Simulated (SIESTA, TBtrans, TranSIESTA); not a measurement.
## Green-function transport: In chain with one H atom in line

Wanted: T(E) and the current-voltage curve of In chain with one H atom in line. The current runs along the third cell vector; the first and last atoms are layers of the leads.

Calculated with SIESTA 5.4.2, TranSIESTA 5.4.2 and TBtrans 5.4.2; PBE, numerical atomic orbitals (SZP), PseudoDojo norm-conserving files converted to PSML; Green functions with half-infinite leads, in the first sound run; inputs show where later runs differ.

Most raw output is cut from this account.

## (1) Starting point

The cell holds 11 atoms: 10 In and 1 H. Cell: a = 9.000 Å, b = 9.000 Å, c = 29.944 Å, α = 90.0°, β = 90.0°, γ = 90.0°. Regions: left electrode layer, 3 atoms (3 In); scattering region, 5 atoms (4 In and 1 H); right electrode layer, 3 atoms (3 In). Vacuum lies along a and b. The structure's axis is c.

Coordinates:

```xyz
11
Lattice="9.0000 0.0000 0.0000 0.0000 9.0000 0.0000 0.0000 0.0000 29.9444" Properties=species:S:1:pos:R:3
In    4.5000    4.5000    1.4750
In    4.5000    4.5000    4.4250
In    4.5000    4.5000    7.3750
In    4.5000    4.5000   10.3250
In    4.5000    4.5000   13.2750
H     4.5000    4.5000   14.9722
In    4.5000    4.5000   16.6694
In    4.5000    4.5000   19.6194
In    4.5000    4.5000   22.5694
In    4.5000    4.5000   25.5194
In    4.5000    4.5000   28.4694
```

## (2) Bulk run of the lead

The half-infinite leads enter through self-energies, which come from the Hamiltonian of one bulk principal layer. This run also gives the lead's Fermi level, to which the junction is matched.

Input file ELEC.fdf:

```
SystemLabel ELEC
NumberOfAtoms 3
NumberOfSpecies 2
%block ChemicalSpeciesLabel
  1 49 In
  2 1 H
%endblock ChemicalSpeciesLabel
LatticeConstant 1.0 Ang
%block LatticeVectors
  9.000000 0.000000 0.000000
  0.000000 9.000000 0.000000
  0.000000 0.000000 8.850000
%endblock LatticeVectors
AtomicCoordinatesFormat Ang
%block AtomicCoordinatesAndAtomicSpecies
  4.500000 4.500000 1.475000 1
  4.500000 4.500000 4.425000 1
  4.500000 4.500000 7.375000 1
%endblock AtomicCoordinatesAndAtomicSpecies
XC.Functional GGA
XC.Authors PBE
PAO.BasisSize SZP
PAO.EnergyShift 0.01 Ry
PAO.SplitNorm 0.15
Mesh.Cutoff 250 Ry
ElectronicTemperature 300 K
Spin non-polarized
MaxSCFIterations 200
SCF.MustConverge true
SCF.DM.Tolerance 0.0001
SCF.H.Tolerance 0.001 eV
SCF.Mixer.Method Pulay
SCF.Mixer.Weight 0.1
SCF.Mixer.History 10
WriteMullikenPop 1
%block kgrid.MonkhorstPack
  1 0 0 0.0
  0 1 0 0.0
  0 0 34 0.0
%endblock kgrid.MonkhorstPack
Diag.ParallelOverK true
TS.HS.Save true
TS.DE.Save true
```

The run is started by

```
$ OMP_NUM_THREADS=1 mpirun -n 2 siesta ELEC.fdf > main.lead.out
```

It took 5.9 s on 2 MPI ranks of Arm Neoverse V1, shared host; peak memory 0.47 GiB.

Numbers from this step:

```
free energy                                    : -5417.2028 eV
Fermi energy                                   : -3.373 eV
orbitals                                       : 42
largest coupling past the next principal layer : 0 eV
```

SIESTA lists orbital radii in bohr. The longest on the lead's atoms, 8.35 bohr, is 4.42 Å, so two such orbitals overlap up to 8.83 Å; the nearest atoms of layers two apart are 11.80 Å apart. The projectors of the pseudopotentials let the Hamiltonian reach a little farther than the overlap.

A principal layer may touch only the next one. The stored Hamiltonian has no element past the next layer.

## (3) The junction at zero bias, case first run

This step: PBE, numerical atomic orbitals (SZP), PseudoDojo norm-conserving files converted to PSML; open system by non-equilibrium Green functions (TranSIESTA 5.4.2).

Now the junction itself. A periodic cycle gives a start, then the density is found from Green functions with open boundaries, summed on a complex contour that starts below the deepest valence shell.

Input file DEV.fdf:

```
SystemLabel DEV
NumberOfAtoms 11
NumberOfSpecies 2
%block ChemicalSpeciesLabel
  1 49 In
  2 1 H
%endblock ChemicalSpeciesLabel
LatticeConstant 1.0 Ang
%block LatticeVectors
  9.000000 0.000000 0.000000
  0.000000 9.000000 0.000000
  0.000000 0.000000 29.944400
%endblock LatticeVectors
AtomicCoordinatesFormat Ang
%block AtomicCoordinatesAndAtomicSpecies
  4.500000 4.500000 1.475000 1
  4.500000 4.500000 4.425000 1
  4.500000 4.500000 7.375000 1
  4.500000 4.500000 10.325000 1
  4.500000 4.500000 13.275000 1
  4.500000 4.500000 14.972200 2
  4.500000 4.500000 16.669400 1
  4.500000 4.500000 19.619400 1
  4.500000 4.500000 22.569400 1
  4.500000 4.500000 25.519400 1
  4.500000 4.500000 28.469400 1
%endblock AtomicCoordinatesAndAtomicSpecies
XC.Functional GGA
XC.Authors PBE
PAO.BasisSize SZP
PAO.EnergyShift 0.01 Ry
PAO.SplitNorm 0.15
Mesh.Cutoff 250 Ry
ElectronicTemperature 300 K
Spin non-polarized
MaxSCFIterations 200
SCF.MustConverge true
SCF.DM.Tolerance 0.002
SCF.H.Tolerance 0.03 eV
TS.SCF.DM.Tolerance 0.0001
TS.SCF.H.Tolerance 2.205e-04 Ry
SCF.Mixer.Method Pulay
SCF.Mixer.Weight 0.1
SCF.Mixer.History 10
WriteMullikenPop 1
%block kgrid.MonkhorstPack
  1 0 0 0.0
  0 1 0 0.0
  0 0 6 0.0
%endblock kgrid.MonkhorstPack
%block TS.Elecs
  Left
  Right
%endblock TS.Elecs
%block TS.Elec.Left
  HS ELEC.TSHS
  DM-init bulk
  chemical-potential Left
  semi-inf-direction -A3
  electrode-position 1
  bulk true
  Eta 0.0001 eV
  Out-of-core true
  tbt.Out-of-core false
%endblock TS.Elec.Left
%block TS.Elec.Right
  HS ELEC.TSHS
  DM-init bulk
  chemical-potential Right
  semi-inf-direction +A3
  electrode-position end -1
  bulk true
  Eta 0.0001 eV
  Out-of-core true
  tbt.Out-of-core false
%endblock TS.Elec.Right
%block TS.ChemPots
  Left
  Right
%endblock TS.ChemPots
%block TS.ChemPot.Left
  mu V/2
  contour.eq
    begin
      C-Left
      T-Left
    end
%endblock TS.ChemPot.Left
%block TS.Contour.C-Left
  part circle
  from -40.0 eV + V/2 to -10 kT + V/2
  points 25
  method g-legendre
%endblock TS.Contour.C-Left
%block TS.Contour.T-Left
  part tail
  from prev to inf
  points 10
  method g-fermi
%endblock TS.Contour.T-Left
%block TS.ChemPot.Right
  mu -V/2
  contour.eq
    begin
      C-Right
      T-Right
    end
%endblock TS.ChemPot.Right
%block TS.Contour.C-Right
  part circle
  from -40.0 eV - V/2 to -10 kT - V/2
  points 25
  method g-legendre
%endblock TS.Contour.C-Right
%block TS.Contour.T-Right
  part tail
  from prev to inf
  points 10
  method g-fermi
%endblock TS.Contour.T-Right
TS.Elecs.Neglect.Principal true
TS.Contours.Eq.Pole 2.5 eV
%block TS.Contours.nEq
  neq
%endblock TS.Contours.nEq
%block TS.Contour.nEq.neq
  part line
  from -|V|/2 - 5 kT to |V|/2 + 5 kT
  delta 0.02 eV
  method mid-rule
%endblock TS.Contour.nEq.neq
SaveElectrostaticPotential true
DM.UseSaveDM true
SolutionMethod transiesta
TS.Voltage 0 eV
TS.SCF.dQ.Converge false
TS.Contours.nEq.Eta 0.005 eV
```

The run is started by

```
$ OMP_NUM_THREADS=1 mpirun -n 2 siesta DEV.fdf > main.scf0.out
```

The job ended after 39 s (2 MPI ranks; peak memory 0.75 GiB).

This step gave:

```yaml
orbitals: 144
excess_charge_of_the_open_region: 0.00291 e
```

The open region is not held to a fixed charge; it ends 0.0029 electron over neutrality, which is small. The largest force on an atom between the electrode layers and over 3 Å from them is 2.6 eV/Å, so this geometry lies well off its minimum at this level.

## (4) T(E) at 0 V, case first run

This step: PBE, numerical atomic orbitals (SZP), PseudoDojo norm-conserving files converted to PSML; open system by non-equilibrium Green functions (TBtrans 5.4.2).

T(E) comes from the Green function of the saved Hamiltonian with both leads attached, energy by energy.

Input file TBT.fdf:

```
TS.Voltage 0 eV
%block TBT.k
  1 0 0 0.0
  0 1 0 0.0
  0 0 1 0.0
%endblock TBT.k
%block TBT.Contour.line
  from -2.0125 eV to 2.0125 eV
  delta 0.025 eV
  method mid-rule
%endblock TBT.Contour.line
TBT.T.Bulk true
TBT.DOS.Gf true
TBT.T.Eig 3
TBT.Elecs.Eta 0.0001 eV
TBT.DOS.A true
TBT.Current.Orb true
%include DEV.fdf
```

The run is started by

```
$ OMP_NUM_THREADS=1 mpirun -n 2 tbtrans TBT.fdf > main.tbt0.out
```

Run time: 1.4 s. Hardware: 2 MPI ranks; peak memory 0.18 GiB.

Numbers from this step:

```
transmission at the Fermi level : 2.813
open channels of the lead       : 2.998
conductance                     : 2.808 G₀
thermopower                     : -1.282 μV/K
```

One spin; set to 0 where a lead has no channel. The transmission by energy, zero at the Fermi level:

| energy (eV) | transmission |
| --- | --- |
| -2.000 | 0.563 |
| -1.800 | 0 |
| -1.600 | 0 |
| -1.400 | 0 |
| -1.200 | 0.162 |
| -1.000 | 0.470 |
| -0.800 | 0.613 |
| -0.600 | 0.695 |
| -0.400 | 0.748 |
| -0.200 | 0.785 |
| 0.000 | 2.81 |
| 0.200 | 2.83 |
| 0.275 | 2.83 |
| 0.400 | 2.82 |
| 0.600 | 2.81 |
| 0.800 | 2.79 |
| 1.000 | 2.77 |
| 1.200 | 2.74 |
| 1.400 | 2.72 |
| 1.600 | 2.70 |
| 1.800 | 2.68 |
| 2.000 | 2.65 |

Mulliken DOS an atom, one spin over height of the atomic layer and energy from the Fermi level.

log10 of the mean of each cell in states/eV. Values, 12 rows by 5 columns:
```
-0.3 -0.3 -1.4 -0.3 -0.3
-0.4 -0.3 -1.4 -0.3 -0.4
-0.4 -0.3 -1.3 -0.3 -0.4
-0.4 -0.2 -1.3 -0.2 -0.4
-0.3 -0.1 -1.2 -0.1 -0.3
-0.1  0.0 -1.1  0.0 -0.1
 0.0  0.1 -1.0  0.1  0.0
-1.1 -1.2 -1.6 -1.2 -1.1
-1.1 -1.2 -1.7 -1.2 -1.1
-1.4 -1.5 -1.9 -1.5 -1.4
-2.6 -2.7 -2.9 -2.7 -2.6
-1.7 -1.8 -2.5 -1.8 -1.7
```
Columns: height of the atomic layer (Å) from 10.3 to 19.6 (not evenly spaced); rows upwards: energy from the Fermi level (eV) from -2 to 2.

One spin. Open channels of the lead against energy, zero at the Fermi level:

| energy (eV) | open channels of the lead |
| --- | --- |
| -2.000 | 1.000 |
| -1.900 | 1.2e-6 |
| -1.800 | 1.1e-7 |
| -1.700 | 5.4e-8 |
| -1.600 | 4.4e-8 |
| -1.500 | 5.5e-8 |
| -1.400 | 1.2e-7 |
| -1.300 | 1.1e-6 |
| -1.200 | 1.000 |
| -1.100 | 1.000 |
| -1.000 | 1.000 |
| -0.900 | 1.000 |
| -0.800 | 1.000 |
| -0.700 | 1.000 |
| -0.600 | 1.000 |
| -0.500 | 1.000 |
| -0.400 | 1.000 |
| -0.300 | 1.000 |
| -0.200 | 1.000 |
| -0.100 | 3.00 |
| 0.000 | 3.00 |
| 0.100 | 3.00 |
| 0.200 | 3.00 |
| 0.300 | 3.00 |
| 0.400 | 3.00 |
| 0.500 | 3.00 |
| 0.600 | 3.00 |
| 0.700 | 3.00 |
| 0.800 | 3.00 |
| 0.900 | 3.00 |
| 1.000 | 3.00 |
| 1.100 | 3.00 |
| 1.200 | 3.00 |
| 1.300 | 3.00 |
| 1.400 | 3.00 |
| 1.500 | 3.00 |
| 1.600 | 3.00 |
| 1.700 | 3.00 |
| 1.800 | 3.00 |
| 1.900 | 3.00 |
| 2.000 | 3.00 |

The density of states, device has structure finer than the step of the table below, so its rows give means over 0.1 eV, whole bins alone (the curve runs from -2 to 2 eV). Peaks (eV: height): -0.15: 18.4.

One spin; device region. Table of density of states, device by energy, zero at the Fermi level; means over each step:

energy (eV), density of states, device (states/eV) and a bar:
```
     -1.9        0.0 
     -1.8        0.0 
     -1.7        0.0 
     -1.6        0.0 
     -1.5        0.0 
     -1.4        0.0 
     -1.3        0.0 
     -1.2        0.2 #
     -1.1        0.2 #
     -1.0        0.3 #
     -0.9        0.3 #
     -0.8        0.3 #
     -0.7        0.3 #
     -0.6        0.3 #
     -0.5        0.3 #
     -0.4        0.3 #
     -0.3        0.3 #
     -0.2        2.6 #########
     -0.1        8.7 ##############################
      0.0        4.7 ################
      0.1        3.8 #############
      0.2        3.4 ############
      0.3        3.0 ##########
      0.4        2.8 ##########
      0.5        2.6 #########
      0.6        2.4 ########
      0.7        2.3 ########
      0.8        2.2 #######
      0.9        2.1 #######
      1.0        2.0 #######
      1.1        1.9 #######
      1.2        1.9 #######
      1.3        1.9 ######
      1.4        1.8 ######
      1.5        1.8 ######
      1.6        1.8 ######
      1.7        1.8 ######
      1.8        1.8 ######
      1.9        1.9 ######
```

The eigenchannel transmission by energy, zero at the Fermi level:

| energy (eV) | channel 1 | channel 2 | channel 3 |
| --- | --- | --- | --- |
| -2.000 | 0.563 | 6.0e-11 | 6.0e-11 |
| -1.900 | 5.5e-7 | 6.0e-11 | 6.0e-11 |
| -1.800 | 2.3e-7 | 6.0e-11 | 6.0e-11 |
| -1.700 | 4.5e-7 | 6.0e-11 | 6.0e-11 |
| -1.600 | 3.9e-5 | 6.0e-11 | 6.0e-11 |
| -1.500 | 5.2e-7 | 6.0e-11 | 6.0e-11 |
| -1.400 | 1.6e-7 | 6.0e-11 | 6.0e-11 |
| -1.300 | 2.2e-7 | 5.9e-11 | 5.9e-11 |
| -1.200 | 0.162 | 5.9e-11 | 5.9e-11 |
| -1.100 | 0.350 | 5.9e-11 | 5.9e-11 |
| -1.000 | 0.470 | 5.9e-11 | 5.9e-11 |
| -0.900 | 0.552 | 5.8e-11 | 5.8e-11 |
| -0.800 | 0.613 | 5.6e-11 | 5.6e-11 |
| -0.700 | 0.658 | 5.4e-11 | 5.4e-11 |
| -0.600 | 0.695 | 4.9e-11 | 4.9e-11 |
| -0.500 | 0.724 | 4.1e-11 | 4.1e-11 |
| -0.400 | 0.748 | 5.0e-11 | 5.0e-11 |
| -0.300 | 0.768 | 9.5e-10 | 9.5e-10 |
| -0.200 | 0.785 | 1.2e-7 | 1.2e-7 |
| -0.100 | 0.998 | 0.998 | 0.800 |
| 0.000 | 1.000 | 1.000 | 0.813 |
| 0.100 | 0.999 | 0.999 | 0.825 |
| 0.200 | 0.996 | 0.996 | 0.835 |
| 0.300 | 0.992 | 0.992 | 0.844 |
| 0.400 | 0.986 | 0.986 | 0.852 |
| 0.500 | 0.980 | 0.980 | 0.859 |
| 0.600 | 0.972 | 0.972 | 0.866 |
| 0.700 | 0.964 | 0.964 | 0.872 |
| 0.800 | 0.956 | 0.956 | 0.878 |
| 0.900 | 0.948 | 0.948 | 0.883 |
| 1.000 | 0.939 | 0.939 | 0.888 |
| 1.100 | 0.931 | 0.931 | 0.893 |
| 1.200 | 0.923 | 0.923 | 0.897 |
| 1.300 | 0.915 | 0.915 | 0.901 |
| 1.400 | 0.908 | 0.908 | 0.905 |
| 1.500 | 0.909 | 0.901 | 0.901 |
| 1.600 | 0.912 | 0.893 | 0.893 |
| 1.700 | 0.915 | 0.887 | 0.887 |
| 1.800 | 0.919 | 0.880 | 0.880 |
| 1.900 | 0.922 | 0.873 | 0.873 |
| 2.000 | 0.924 | 0.865 | 0.865 |

The conductance is 2.81 G0. The largest eigenchannels at the Fermi level pass 1.00, 1.00 and 0.81. By hand: With G0 = 2e²/h = 77.48 µS, G = 2.81 × 77.48 µS = 218 µS, a resistance of 4.60 kΩ. The shot noise follows from the channels: F = ΣT(1 − T)/ΣT = 0.152 / 2.81 = 0.054.

## (5) Self-consistent junction under bias, bias 0.1 V

This step: PBE, numerical atomic orbitals (SZP), PseudoDojo norm-conserving files converted to PSML; open system by non-equilibrium Green functions (TranSIESTA 5.4.2).

The lower lead's level is set to +0.05 eV and the upper one's to -0.05 eV. The run starts from the density of the voltage before, since a large jump in bias often fails to converge.

DEV.fdf: that of step 3 with these lines changed.

```diff
@@ -35,3 +35,3 @@
 Spin non-polarized
-MaxSCFIterations 200
+MaxSCFIterations 120
 SCF.MustConverge true
@@ -40,6 +40,6 @@
 TS.SCF.DM.Tolerance 0.0001
-TS.SCF.H.Tolerance 2.205e-04 Ry
+TS.SCF.H.Tolerance 3.675e-04 Ry
 SCF.Mixer.Method Pulay
 SCF.Mixer.Weight 0.1
-SCF.Mixer.History 10
+SCF.Mixer.History 4
 WriteMullikenPop 1
@@ -134,3 +134,3 @@
 SolutionMethod transiesta
-TS.Voltage 0 eV
+TS.Voltage 0.1 eV
 TS.SCF.dQ.Converge false
```

The run is started by

```
$ OMP_NUM_THREADS=1 mpirun -n 2 siesta DEV.fdf > main.scf0.1.out
```

It took 20 s on 2 MPI ranks; peak memory 0.75 GiB.

Numbers from this step:

* excess charge of the open region: -0.00108 e

Electrostatic, mean over the points within 1.5 Å of the atoms' projections. Potential energy less that at 0 V, bias 0.1 V against z:

| z (Å) | potential energy less that at 0 V, bias 0.1 V (eV) |
| --- | --- |
| 0 | 0.0500 |
| 1 | 0.0455 |
| 2 | 0.0408 |
| 3 | 0.0359 |
| 4 | 0.0312 |
| 5 | 0.0270 |
| 6 | 0.0251 |
| 7 | 0.0283 |
| 8 | 0.0276 |
| 9 | -0.00341 |
| 10 | -0.0251 |
| 11 | -0.0166 |
| 12 | 1.9e-4 |
| 13 | 0.0145 |
| 14 | 0.0102 |
| 15 | 6.5e-4 |
| 16 | -0.00860 |
| 17 | -0.0135 |
| 18 | -0.00880 |
| 19 | -0.00682 |
| 20 | -0.00689 |
| 21 | -0.0223 |
| 22 | -0.0424 |
| 23 | -0.0405 |
| 24 | -0.0354 |
| 25 | -0.0348 |
| 26 | -0.0364 |
| 27 | -0.0392 |
| 28 | -0.0425 |
| 29 | -0.0464 |

The open region is not held to a fixed charge; it ends 0.0011 electron under neutrality, which is small. Over a third of the bias falls in the electrode layers or within 2 Å of them; a longer scattering region was not tried.

## (6) Transmission and current under bias, bias 0.1 V

This step: PBE, numerical atomic orbitals (SZP), PseudoDojo norm-conserving files converted to PSML; open system by non-equilibrium Green functions (TBtrans 5.4.2).

The transmission is formed anew from the Hamiltonian under bias, and the current is its integral weighted by the difference of the leads' Fermi functions.

TBT.fdf: that of step 4 with these lines changed.

```diff
@@ -1,2 +1,2 @@
-TS.Voltage 0 eV
+TS.Voltage 0.1 eV
 %block TBT.k
```

The run is started by

```
$ OMP_NUM_THREADS=1 mpirun -n 2 tbtrans TBT.fdf > main.tbt0.1.out
```

It took 1.4 s on 2 MPI ranks; peak memory 0.18 GiB.

Numbers from this step:

```
transmission at the Fermi level : 2.778
current                         : 2.11e-5 A, both spins
```

One spin; bias 0.1 V; set to 0 where a lead has no channel. Table of transmission by energy, zero at the mean Fermi level:

| energy (eV) | transmission |
| --- | --- |
| -2.000 | 0.355 |
| -1.900 | 0 |
| -1.800 | 0 |
| -1.700 | 0 |
| -1.600 | 0 |
| -1.500 | 0 |
| -1.400 | 0 |
| -1.300 | 0 |
| -1.200 | 0.0797 |
| -1.100 | 0.336 |
| -1.000 | 0.464 |
| -0.900 | 0.550 |
| -0.800 | 0.612 |
| -0.700 | 0.658 |
| -0.600 | 0.695 |
| -0.500 | 0.725 |
| -0.400 | 0.749 |
| -0.300 | 0.769 |
| -0.200 | 0.787 |
| -0.100 | 2.48 |
| 0.000 | 2.78 |
| 0.100 | 2.80 |
| 0.200 | 2.81 |
| 0.300 | 2.82 |
| 0.400 | 2.81 |
| 0.500 | 2.81 |
| 0.600 | 2.80 |
| 0.700 | 2.79 |
| 0.800 | 2.79 |
| 0.900 | 2.78 |
| 1.000 | 2.77 |
| 1.100 | 2.76 |
| 1.200 | 2.75 |
| 1.300 | 2.74 |
| 1.400 | 2.73 |
| 1.500 | 2.72 |
| 1.600 | 2.71 |
| 1.700 | 2.70 |
| 1.800 | 2.69 |
| 1.900 | 2.67 |
| 2.000 | 2.66 |

The current is 21.1 μA for both spins, so I/V is 2.73 G0. TBtrans prints one spin, half of that. By hand: Landauer's sum over the window from -0.05 to 0.05 eV: T at five even points is 2.76, 2.77, 2.78, 2.78, 2.79, Simpson's rule gives a mean of 2.78, and I ≈ 77.48 µS × 2.78 × 0.1 V = 21.5 μA, with sharp Fermi edges.

## (7) The open system under bias, bias 0.2 V

This step: PBE, numerical atomic orbitals (SZP), PseudoDojo norm-conserving files converted to PSML; open system by non-equilibrium Green functions (TranSIESTA 5.4.2).

The bias moves on to 0.2 V from the last converged density.

DEV.fdf: that of step 5 with these lines changed.

```diff
@@ -134,3 +134,3 @@
 SolutionMethod transiesta
-TS.Voltage 0.1 eV
+TS.Voltage 0.2 eV
 TS.SCF.dQ.Converge false
```

The run is started by

```
$ OMP_NUM_THREADS=1 mpirun -n 2 siesta DEV.fdf > main.scf0.2.out
```

It took 26 s on 2 MPI ranks; peak memory 0.75 GiB.

Electrostatic, mean over the points within 1.5 Å of the atoms' projections. The potential energy less that at 0 V, bias 0.2 V by z:

| z (Å) | potential energy less that at 0 V, bias 0.2 V (eV) |
| --- | --- |
| 0 | 0.100 |
| 1 | 0.0877 |
| 2 | 0.0736 |
| 3 | 0.0582 |
| 4 | 0.0419 |
| 5 | 0.0262 |
| 6 | 0.0156 |
| 7 | 0.0193 |
| 8 | 0.0153 |
| 9 | -0.0769 |
| 10 | -0.149 |
| 11 | -0.113 |
| 12 | -0.0471 |
| 13 | 1.5e-4 |
| 14 | 0.00117 |
| 15 | -0.0144 |
| 16 | -0.0296 |
| 17 | -0.0406 |
| 18 | -0.0375 |
| 19 | -0.0446 |
| 20 | -0.0508 |
| 21 | -0.0673 |
| 22 | -0.0914 |
| 23 | -0.0856 |
| 24 | -0.0737 |
| 25 | -0.0697 |
| 26 | -0.0708 |
| 27 | -0.0751 |
| 28 | -0.0818 |
| 29 | -0.0907 |

The open region is not held to a fixed charge; it ends 0.021 electron under neutrality, which is small. Over a third of the bias falls in the electrode layers or within 2 Å of them; a longer scattering region was not tried.

## (8) Transmission and current under bias, bias 0.2 V

This step: PBE, numerical atomic orbitals (SZP), PseudoDojo norm-conserving files converted to PSML; open system by non-equilibrium Green functions (TBtrans 5.4.2).

TBT.fdf: that of step 6 with these lines changed.

```diff
@@ -1,2 +1,2 @@
-TS.Voltage 0.1 eV
+TS.Voltage 0.2 eV
 %block TBT.k
```

The run is started by

```
$ OMP_NUM_THREADS=1 mpirun -n 2 tbtrans TBT.fdf > main.tbt0.2.out
```

Elapsed: 1.4 s, on 2 MPI ranks; peak memory 0.18 GiB.

One spin; bias 0.2 V; set to 0 where a lead has no channel. Transmission against energy, zero at the mean Fermi level:

| energy (eV) | transmission |
| --- | --- |
| -2.000 | 0 |
| -1.900 | 0 |
| -1.800 | 0 |
| -1.700 | 0 |
| -1.600 | 0 |
| -1.500 | 0 |
| -1.400 | 0 |
| -1.300 | 0 |
| -1.200 | 0 |
| -1.100 | 0.285 |
| -1.000 | 0.448 |
| -0.900 | 0.544 |
| -0.800 | 0.611 |
| -0.700 | 0.661 |
| -0.600 | 0.700 |
| -0.500 | 0.730 |
| -0.400 | 0.755 |
| -0.300 | 0.776 |
| -0.200 | 0.794 |
| -0.100 | 0.815 |
| 0.000 | 2.47 |
| 0.100 | 2.66 |
| 0.200 | 2.72 |
| 0.300 | 2.74 |
| 0.400 | 2.75 |
| 0.500 | 2.75 |
| 0.600 | 2.75 |
| 0.700 | 2.76 |
| 0.800 | 2.77 |
| 0.900 | 2.78 |
| 1.000 | 2.79 |
| 1.100 | 2.79 |
| 1.150 | 2.79 |
| 1.200 | 2.79 |
| 1.300 | 2.78 |
| 1.400 | 2.78 |
| 1.500 | 2.76 |
| 1.600 | 2.75 |
| 1.700 | 2.73 |
| 1.800 | 2.71 |
| 1.900 | 2.69 |
| 2.000 | 2.67 |

The current is 32.5 μA for both spins, so I/V is 2.09 G0. TBtrans prints one spin, half of that.

(Part 1 of 2 ends here.)

[Logs are printed without paths, hosts, clocks, repeated set-up lines and the standing remarks that a program may print on its own settings, such as how far it seeks lower states.]

[Hosts, paths, dates, database ids (printed as entryN), source tags and the programs' standing remarks are cut or masked in the printed files.]
